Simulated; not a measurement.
# In3GaAs4 (ordered alloy, x = 0.25, cubic ordering, run in its primitive cell, cell built by hand): band edges, effective masses and transport

Wanted: the gap, valleys, effective masses and constant-relaxation-time transport of In3GaAs4 (ordered alloy, x = 0.25, cubic ordering, run in its primitive cell, cell built by hand).

Main program and level: unnamed code; DFT r2SCAN, scalar-relativistic, plane waves, PAW; PAW set soft_1.

The structure was built from a prototype and need not be the compound's stable phase.

### 1. Starting point

It takes space group P-43m (No. 215, cubic). The conventional cell has a = 5.957 Å, b = 5.957 Å, c = 5.957 Å, α = 90.00°, β = 90.00°, γ = 90.00°. Ga has 4 As at 2.58 Å nearest. Nearest to In lie 4 As at 2.58 Å. Nearest to As lie 1 Ga at 2.58 Å and 3 In at 2.58 Å. Farther neighbours are not listed.

### 2. A first look on a coarse mesh

A coarse mesh with broad smearing shows cheaply whether there is a gap and how far the cell is from rest. The later settings follow from it.

Contents of input.yaml:

```yaml
crystal:
  lattice:
    - [5.95675, 0.0, 0.0]
    - [0.0, 5.95675, 0.0]
    - [0.0, 0.0, 5.95675]
  atoms:
    - { symbol: Ga, position: [0.0, 0.0, 0.0] }
    - { symbol: In, position: [0.0, 0.5, 0.5] }
    - { symbol: In, position: [0.5, 0.0, 0.5] }
    - { symbol: In, position: [0.5, 0.5, 0.0] }
    - { symbol: As, position: [0.25, 0.25, 0.25] }
    - { symbol: As, position: [0.25, 0.75, 0.75] }
    - { symbol: As, position: [0.75, 0.25, 0.75] }
    - { symbol: As, position: [0.75, 0.75, 0.25] }
kpoints:
  mp_grid: { grid: [4, 4, 4] }
hamiltonian:
  xc: r2scan
  pseudopotentials: { kind: paw, paw: { folder: soft_1 } }
scf:
  occupations: { method: gaussian, width: 0.1 }
output:
  forces: true
  stress: true
  eigenvalues: true
```

The run is started by

```console
$ dft run input.yaml --threads 4 --pin off --max-ram 9216MiB --backend cpu --events-out ev --progress --plain --runs-dir out
```

Numbers of over 12 decimals in the logs are rounded to 6 here.

Output:

```text
Engine: dft, x86_64-unknown-linux-gnu
Pseudopotentials: kind: paw
Pseudopotential: Ga, paw, valence charge 13, recommended cutoff 500 eV (meta_gga), soft_1/Ga.paw
Pseudopotential: In, paw, valence charge 13, recommended cutoff 500 eV (meta_gga), soft_1/In.paw
Pseudopotential: As, paw, valence charge 15, recommended cutoff 500 eV (meta_gga), soft_1/As.paw
Functional definition: r2SCAN
  parameter k0 = 0.174
  parameter k1 = 0.065
  parameter a1 = 4.9479
  exchange = r2scan_x(k0 = k0, k1 = k1, a1 = a1)
  correlation = r2scan_c
Crystal: 8 atoms, lattice volume = 211.363 Å³
Basis set: ecut = 500 eV, 5377 PW (Γ), exchange–correlation on 180×180×180 points (64 copies of the dense FFT grid, shifted against one another)
Bands: 68, of which v1, the nominal top of the filled ones, is band 56 counted from 1 (55 counted from 0)
Symmetry: 24 space group operations
Space group: P-43m (ITA 215), of the structure as read, at distance tolerance 6.0e-5 Å
k-points: 10 of 64 (time reversal used)
Non-local potential: Ga, projectors of the file, l = 0: 2, l = 1: 2, l = 2: 3, l = 3: 1
Non-local potential: In, projectors of the file, l = 0: 2, l = 1: 2, l = 2: 2, l = 3: 1
Non-local potential: As, projectors of the file, l = 0: 2, l = 1: 2, l = 2: 3, l = 3: 1
PAW form: soft (Blöchl's): semilocal exchange-correlation on the pseudo side does not see the compensation charge
PAW frozen core: Ga, regenerated for the run's functional (the file was generated under x = pbe(κ = 0.804, μ = 0.219515), c = pbe(β = 0.066725))
PAW frozen core: In, regenerated for the run's functional (the file was generated under x = pbe(κ = 0.804, μ = 0.219515), c = pbe(β = 0.066725))
PAW frozen core: As, regenerated for the run's functional (the file was generated under x = pbe(κ = 0.804, μ = 0.219515), c = pbe(β = 0.066725))
PAW one-centre angular grid: Ga, 590 points (default); XC on 160 Gauss nodes
PAW one-centre angular grid: In, 590 points (default); XC on 160 Gauss nodes
PAW one-centre angular grid: As, 590 points (default); XC on 160 Gauss nodes
Initial density: superposition of atomic densities (chi_scale 0.1, normalization cell, long waves kept (reshape's long-wave potential 0.00 eV rms))
Initial wavefunctions: pseudopotential atomic-orbital guess
Functional: x = r2scan, c = r2scan; τ floored in thin density (d = 2e-4 eV/Å³)
iter 1 solved again at ethr=1.74e-3 eV; its pass at ethr=3.10e-3 eV (dr2=1.95e0 eV) is discarded
SCF iter   1: F=—  HF=-40087.064775 eV  |F-HF|=—  |Δ(HF+E_count)|=         —  Δρ=3.65e-2  dr2=1.95e0  dr2_τ=4.61e-2  ethr=1.74e-3  ⟨swp⟩=1.4  Hψ=3453  notcnv=0
preconditioner: auto → Resta (q_TF=auto, 2.454 Å⁻¹)  ε∞=3.1  [insulator: Δε(μ)=0.221 eV  Ē_g=15.008 eV  σ=0.100 eV  W_gap=0.87  n_scr=56 (ndim 8)  ℏωp=21.7 eV  f_vac=0.006  D(μ)=0.18/eV (n_scr^D=0)  ε∞_Penn≈3.1]
SCF iter   2: F=—  HF=-40087.098466 eV  |F-HF|=—  |Δ(HF+E_count)|=   3.37e-2  Δρ=2.08e-2  dr2=6.76e-1  dr2_τ=4.27e-3  ethr=1.74e-3  ⟨swp⟩=2.2  Hψ=803  notcnv=0
SCF iter   3: F=—  HF=-40087.122538 eV  |F-HF|=—  |Δ(HF+E_count)|=   2.41e-2  Δρ=2.79e-3  dr2=2.11e-2  dr2_τ=4.11e-4  ethr=6.04e-4  ⟨swp⟩=3.8  Hψ=1385  notcnv=0
SCF iter   4: F=—  HF=-40087.107971 eV  |F-HF|=—  |Δ(HF+E_count)|=   1.46e-2  Δρ=1.67e-3  dr2=5.30e-3  dr2_τ=5.26e-5  ethr=1.88e-5  ⟨swp⟩=2.0  Hψ=1304  notcnv=0
SCF iter   5: F=—  HF=-40087.110153 eV  |F-HF|=—  |Δ(HF+E_count)|=   2.18e-3  Δρ=4.69e-4  dr2=5.12e-4  dr2_τ=9.07e-6  ethr=4.73e-6  ⟨swp⟩=2.0  Hψ=1040  notcnv=0
SCF iter   6: F=—  HF=-40087.109614 eV  |F-HF|=—  |Δ(HF+E_count)|=   5.39e-4  Δρ=1.43e-4  dr2=3.98e-5  dr2_τ=1.55e-6  ethr=4.57e-7  ⟨swp⟩=2.0  Hψ=1236  notcnv=0
SCF iter   7: F=—  HF=-40087.109607 eV  |F-HF|=—  |Δ(HF+E_count)|=   7.10e-6  Δρ=5.84e-5  dr2=5.97e-6  dr2_τ=8.90e-8  ethr=3.55e-8  ⟨swp⟩=2.0  Hψ=1040  notcnv=0
SCF iter   8: F=—  HF=-40087.109612 eV  |F-HF|=—  |Δ(HF+E_count)|=   5.65e-6  Δρ=1.42e-5  dr2=3.37e-7  dr2_τ=6.90e-9  ethr=5.33e-9  ⟨swp⟩=2.1  Hψ=1160  notcnv=0
SCF iter   9: F=-40087.109612 eV  HF=-40087.109612 eV  |F-HF|=2.65e-9  |Δ(HF+E_count)|=   7.40e-8  Δρ=3.04e-6  dr2=2.04e-8  dr2_τ=6.46e-10  ethr=8.93e-11  ⟨swp⟩=7.7  Hψ=2879  notcnv=0
SCF 1 converged in 9 iterations: F = -40087.109612 eV  dr2 = 2.04e-8
  greatest PAW one-centre occupation: 0.999 electrons in one spin orbital (limit 2), on the As atom at site 5 (counted from 0), in its partial waves of l = 2
SCF converged after 9 iterations
Free energy (F): -40087.109612 eV
Harris-Foulkes:  -40087.109612 eV  (|F-HF|=2.65e-9)
Internal energy: -40087.109322 eV  (E = F + TS)
E sigma→0 (E₀):  -40087.109467 eV
Entropy (-TS):   -0.000290 eV (-0.036 meV/atom)
Fermi energy:    7.651964 eV
--- Per-component energies (eV) ---
  E_band       = -1348.009459
  E_kinetic    = 1159.895123
  E_local      = -14141.360389  (includes V_loc(G=0)·N_el)
  E_nonlocal   = -681.617558
  E_hartree    = 7356.085536
  E_xc         = -716.812398
  E_vxc        = -655.093830  (∫ρ·V_xc dr)
  E_paw        = -22813.994068  (= ΣΔE_a)
  E_vpaw       = -1781.096188  (= ΣTr[D̂ρ^β])
  E_aug_tail   = -0.000155  (compensation charges beyond the density's cutoff)
  E_vtau       = 39.089768  (kinetic-family band-sum trace: ∫τ·v_τ [+ j·A + Jᵃ·Aᵃ] dr)
  E_ewald      = -10245.719418
  E_core_change = -3.585994  (= ΣΔE_core)
  E_smearing   = -0.000290  (= −TS)
  E_closure    = -0.000000  (closes the sum)
  Σ components = -40087.109612   (vs F -40087.109612, Δ=0.00e0)
--- Forces (eV/Å), atoms counted from 1 ---
  atom   1  Ga    -0.00000000     0.00000000     0.00000000
  atom   2  In    -0.00000000     0.00000000    -0.00000000
  atom   3  In    -0.00000000     0.00000000     0.00000000
  atom   4  In    -0.00000000     0.00000000    -0.00000000
  atom   5  As    -0.63663408    -0.63663408    -0.63663408
  atom   6  As    -0.63663408     0.63663408     0.63663408
  atom   7  As     0.63663408    -0.63663408     0.63663408
  atom   8  As     0.63663408     0.63663408    -0.63663408
  max |Σ_I F_I| component: 3.33e-16 eV/Å
--- Stress (GPa, compression-positive) ---
        1.911104      -0.000000       0.000000
        0.000000       1.911104      -0.000000
       -0.000000       0.000000       1.911104
  P = ⅓ Tr σ = 1.9111 GPa (19.111 kbar)
--- Band table (eV; the first three rows and the last of 10) ---
  k-point 0: bands = [... 52 lower, 5.0261, 7.4838, 7.4838, 7.4838, 7.7892, 9.3025, 9.3025, 9.3025, ... 8 higher]
  k-point 1: bands = [... 52 lower, 5.2552, 5.6160, 6.9163, 6.9163, 9.3142, 9.6519, 10.1247, 10.2818, ... 8 higher]
  k-point 2: bands = [... 52 lower, 5.9220, 5.9220, 5.9958, 5.9958, 9.8417, 10.0058, 10.6786, 10.8062, ... 8 higher]
  k-point 9: bands = [... 52 lower, 6.4341, 6.4970, 6.4970, 6.4970, 8.1590, 9.0030, 9.0030, 9.0030, ... 8 higher]
```

Elapsed: 12 s, on 4 threads of Intel Xeon at 2.70GHz, shared host; peak memory 0.99 GiB.

Reading the cycles: dr2 is the Hartree energy of the density residual (eV), the measure of convergence; HF is the Harris–Foulkes estimate of the energy, which meets the free energy F at convergence.

This step gave:

```
free energy                         : -40087.1096 eV
energy at zero smearing             : -40087.1095 eV
pressure                            : 1.911 GPa
energy per atom                     : -5010.8887 eV
volume per atom                     : 26.42 Å³/atom
VBM k                               : 0, 0, 0
CBM k                               : 0, 0, 0
gap on the ground-state mesh        : 0.3054 eV
direct gap on the ground-state mesh : 0.3054 eV
```

Force by atom:

| atom | x (eV/Å) | y (eV/Å) | z (eV/Å) | size |
| --- | --- | --- | --- | --- |
| Ga1 | 0.00 | 0.00 | 0.00 | 0.00 |
| In2 | 0.00 | 0.00 | 0.00 | 0.00 |
| In3 | 0.00 | 0.00 | 0.00 | 0.00 |
| In4 | 0.00 | 0.00 | 0.00 | 0.00 |
| As5 | -0.64 | -0.64 | -0.64 | 1.10 |
| As6 | -0.64 | 0.64 | 0.64 | 1.10 |
| As7 | 0.64 | -0.64 | 0.64 | 1.10 |
| As8 | 0.64 | 0.64 | -0.64 | 1.10 |

The cell starts compressed (1.9 GPa), and the mesh shows a gap of 0.31 eV.

### 3. Rough relaxation

The start is far from rest, so a rough relaxation on the coarse mesh comes first.

input.yaml: that of step 2 with these lines changed.

```diff
@@ -25 +25,6 @@
   eigenvalues: true
+relax:
+  adjacent_minimum: "off"
+  f_tol: 0.05
+  max_steps: 80
+  cell: { stress_tol: 0.5 }
```

Output:

```text
[...]
Crystal: 8 atoms, lattice volume = 211.363 Å³
Basis set: ecut = 500 eV, 5377 PW (Γ), exchange–correlation on 180×180×180 points (64 copies of the dense FFT grid, shifted against one another)
Bands: 68, of which v1, the nominal top of the filled ones, is band 56 counted from 1 (55 counted from 0)
Symmetry: 24 space group operations
[...]
k-points: 10 of 64 (time reversal used)
[...]
SCF iter   9: F=-40087.109612 eV  HF=-40087.109612 eV  |F-HF|=2.69e-9  |Δ(HF+E_count)|=   7.43e-8  Δρ=3.04e-6  dr2=2.04e-8  dr2_τ=6.46e-10  ethr=8.93e-11  ⟨swp⟩=7.7  Hψ=2879  notcnv=0
SCF 1 converged in 9 iterations: F = -40087.109612 eV  dr2 = 2.04e-8
[...]
relax step   1: F+E_penalty+E_count = -40087.10961230 eV  Δ(F+E_penalty+E_count) = +0.000e0 eV  max|allowed force component| = 6.366e-1 eV/Å  Δτ_max = 0.0000 Å  P = +1.911 GPa  Ω = 211.363 Å³  (9 SCF iters, dr2 threshold 1.00e-7 eV, accepted)
Crystal: 8 atoms, lattice volume = 220.408 Å³
Basis set: ecut = 500 eV, 5575 PW (Γ), exchange–correlation on 180×180×180 points (64 copies of the dense FFT grid, shifted against one another)
[...]
SCF iter   9: F=-40087.273121 eV  HF=-40087.273121 eV  |F-HF|=1.32e-8  |Δ(HF+E_count)|=   2.47e-7  Δρ=6.69e-6  dr2=1.35e-7  dr2_τ=7.86e-10  ethr=7.14e-10  ⟨swp⟩=7.0  Hψ=2952  notcnv=0
SCF 2 converged in 9 iterations: F = -40087.273121 eV  dr2 = 1.35e-7
relax step   2: F+E_penalty+E_count = -40087.27312084 eV  Δ(F+E_penalty+E_count) = -1.635e-1 eV  max|allowed force component| = 3.984e-1 eV/Å  Δτ_max = 0.1683 Å  P = -1.224 GPa  Ω = 220.408 Å³  energy of the carried Pulay correction = -9.264e-4 eV  (9 SCF iters, dr2 threshold 8.00e-7 eV, accepted)
Crystal: 8 atoms, lattice volume = 216.776 Å³
Basis set: ecut = 500 eV, 5449 PW (Γ), exchange–correlation on 180×180×180 points (64 copies of the dense FFT grid, shifted against one another)
[...]
SCF iter   7: F=-40087.375341 eV  HF=-40087.375341 eV  |F-HF|=1.11e-7  |Δ(HF+E_count)|=   1.12e-7  Δρ=1.11e-5  dr2=2.04e-7  dr2_τ=2.51e-9  ethr=7.14e-10  ⟨swp⟩=7.3  Hψ=2939  notcnv=0
SCF 3 converged in 7 iterations: F = -40087.375341 eV  dr2 = 2.04e-7
[...]
relax step   3: F+E_penalty+E_count = -40087.37534067 eV  Δ(F+E_penalty+E_count) = -1.022e-1 eV  max|allowed force component| = 2.662e-2 eV/Å  Δτ_max = 0.0653 Å  P = -0.287 GPa  Ω = 216.776 Å³  energy of the carried Pulay correction = -5.590e-4 eV  (7 SCF iters, dr2 threshold 8.00e-7 eV, accepted)
[...]
SCF iter   4: F=-40087.375923 eV  HF=-40087.375923 eV  |F-HF|=1.93e-8  |Δ(HF+E_count)|=   6.69e-8  Δρ=1.87e-6  dr2=5.58e-9  dr2_τ=7.63e-10  ethr=7.14e-12  ⟨swp⟩=7.1  Hψ=2935  notcnv=0
SCF 4 converged in 4 iterations: F = -40087.375923 eV  dr2 = 5.58e-9
relax step   4: F+E_penalty+E_count = -40087.37592255 eV  Δ(F+E_penalty+E_count) = -5.819e-4 eV  max|allowed force component| = 2.670e-2 eV/Å  Δτ_max = 0.0000 Å  P = -0.284 GPa  Ω = 216.776 Å³  stress off target by 2.84e-1 GPa  SCF on the basis re-selected at this cell (its energy is not comparable with the rows above)  (4 SCF iters)
basis re-selected at this cell: Δ(F+E_penalty+E_count) = -5.819e-4 eV, ΔP = +0.003 GPa vs the last step (what re-selecting the basis moved, of the pressure what is left beyond the Pulay correction that the steps carried, after the strain that the cell walked since its last selection, with what the two solves' SCF thresholds leave and, on support functions, any second-order correction that the steps lacked; it is no m [...]
SCF converged after 4 iterations
Free energy (F): -40087.375923 eV
[...]
Internal energy: -40087.374609 eV  (E = F + TS)
E sigma→0 (E₀):  -40087.375266 eV
Entropy (-TS):   -0.001313 eV (-0.164 meV/atom)
Fermi energy:    7.249712 eV
[...]
--- Forces (eV/Å), atoms counted from 1 ---
  atom   1  Ga     0.00000000    -0.00000000    -0.00000000
  atom   2  In     0.00000000     0.00000000     0.00000000
  atom   3  In     0.00000000    -0.00000000     0.00000000
  atom   4  In     0.00000000     0.00000000     0.00000000
  atom   5  As    -0.02669675    -0.02669675    -0.02669675
  atom   6  As    -0.02669675     0.02669675     0.02669675
  atom   7  As     0.02669675    -0.02669675     0.02669675
  atom   8  As     0.02669675     0.02669675    -0.02669675
  max |Σ_I F_I| component: 7.29e-17 eV/Å
--- Stress (GPa, compression-positive) ---
       -0.284036      -0.000000       0.000000
       -0.000000      -0.284036       0.000000
        0.000000      -0.000000      -0.284036
  P = ⅓ Tr σ = -0.2840 GPa (-2.840 kbar)
--- Band table (eV; the first three rows and the last of 10) ---
  k-point 0: bands = [... 52 lower, 4.8609, 7.1377, 7.1377, 7.1377, 7.3172, 9.0213, 9.0213, 9.0213, ... 8 higher]
  k-point 1: bands = [... 52 lower, 5.0226, 5.2827, 6.6294, 6.6294, 9.1037, 9.1369, 9.7739, 9.9432, ... 8 higher]
  k-point 2: bands = [... 52 lower, 5.5522, 5.5522, 5.8593, 5.8593, 9.6042, 9.6314, 10.2286, 10.4381, ... 8 higher]
  k-point 9: bands = [... 52 lower, 6.2343, 6.2343, 6.3459, 6.3459, 7.9839, 8.5076, 8.5076, 8.5076, ... 8 higher]
--- Relaxed structure (3 steps of the walk, 3 accepted, 1 SCFs on fresh bases) ---
  F+E_penalty+E_count = -40087.37592255 eV   max|allowed force component| = 2.670e-2 eV/Å   (the final SCF, on the basis selected at the relaxed cell)
  cell:  # Å, volume = 216.7756 Å³
    - [6.007173, 0, 0]
    - [0, 6.007173, 0]
    - [0, 0, 6.007173]
  atoms:
    - { symbol: Ga, position: [7.280494715981071e-19, 2.9121978863924186e-19, 1.4560989431962112e-19] }
    - { symbol: In, position: [7.28049471598103e-19, 0.5, 0.5] }
    - { symbol: In, position: [0.5, 2.9121978863924282e-19, 0.5] }
    - { symbol: In, position: [0.5, 0.5, 1.456098943196212e-19] }
    - { symbol: As, position: [0.240016, 0.240016, 0.240016] }
    - { symbol: As, position: [0.240016, 0.759984, 0.759984] }
    - { symbol: As, position: [0.759984, 0.240016, 0.759984] }
    - { symbol: As, position: [0.759984, 0.759984, 0.240016] }
```

The job ended after 47 s (4 threads; peak memory 1.1 GiB).

Relaxation path:

| step | energy less that of the first step (eV) | largest force component (eV/Å) | pressure (GPa) | volume (Å³) |
| --- | --- | --- | --- | --- |
| 1 | 0.0000 | 0.6366 | 1.91 | 211.36 |
| 2 | -0.1635 | 0.3984 | -1.22 | 220.41 |
| 3 | -0.2657 | 0.0266 | -0.29 | 216.78 |
| 4* | -0.2663 | 0.0267 | -0.28 | 216.78 |

Relaxation steps marked * repeat the geometry before them on a plane-wave basis chosen anew for their cell, so energy and pressure can jump there.

Forces are held to the 24 operations that the run works with; a distortion that breaks them can't arise in this run.

| conventional cell, symmetrised | before | after | change |
| --- | --- | --- | --- |
| a (Å) | 5.957 | 6.007 | +0.8 % |
| b (Å) | 5.957 | 6.007 | +0.8 % |
| c (Å) | 5.957 | 6.007 | +0.8 % |
| volume (Å³/atom) | 26.42 | 27.10 | +2.6 % |

The atoms that moved most (Å, as changes of fractional coordinates times the final cell):

| atom | dx | dy | dz | length |
| --- | --- | --- | --- | --- |
| As7 | 0.060 | -0.060 | 0.060 | 0.104 |
| As8 | 0.060 | 0.060 | -0.060 | 0.104 |
| As6 | -0.060 | 0.060 | 0.060 | 0.104 |
| As5 | -0.060 | -0.060 | -0.060 | 0.104 |

Final coordinates:

```cif
data_structure
_symmetry_space_group_name_H-M 'P 1'
_symmetry_Int_Tables_number 1
_cell_length_a 6.0072
_cell_length_b 6.0072
_cell_length_c 6.0072
_cell_angle_alpha 90.000
_cell_angle_beta 90.000
_cell_angle_gamma 90.000
_cell_volume 216.78
loop_
_atom_site_label
_atom_site_type_symbol
_atom_site_fract_x
_atom_site_fract_y
_atom_site_fract_z
_atom_site_occupancy
Ga1 Ga 0.00000 0.00000 0.00000 1
In2 In 0.00000 0.50000 0.50000 1
In3 In 0.50000 0.00000 0.50000 1
In4 In 0.50000 0.50000 0.00000 1
As5 As 0.24002 0.24002 0.24002 1
As6 As 0.24002 0.75998 0.75998 1
As7 As 0.75998 0.24002 0.75998 1
As8 As 0.75998 0.75998 0.24002 1
```

This step gave:

| Property | Result |
| --- | --- |
| free energy | -40087.3759 eV |
| energy at zero smearing | -40087.3753 eV |
| smearing term TS | 0.001313 eV |
| pressure | -0.2840 GPa |
| energy per atom | -5010.9219 eV |
| volume per atom | 27.10 Å³/atom |
| gap on the ground-state mesh | 0.1795 eV |
| direct gap on the ground-state mesh | 0.1795 eV |

The relaxation ends with a largest force component of 0.027 eV/Å and a pressure of -0.28 GPa.

(Part 1 of 3 ends here.)

[Launcher and loader lines and one remark on files are left out of these logs.]

[Logs are printed without paths, hosts, clocks, repeated set-up lines and the standing remarks that a program may print on its own settings, such as how far it seeks lower states.]

[Hosts, paths, dates, database ids (printed as entryN), source tags and the programs' standing remarks are cut or masked in the printed files.]
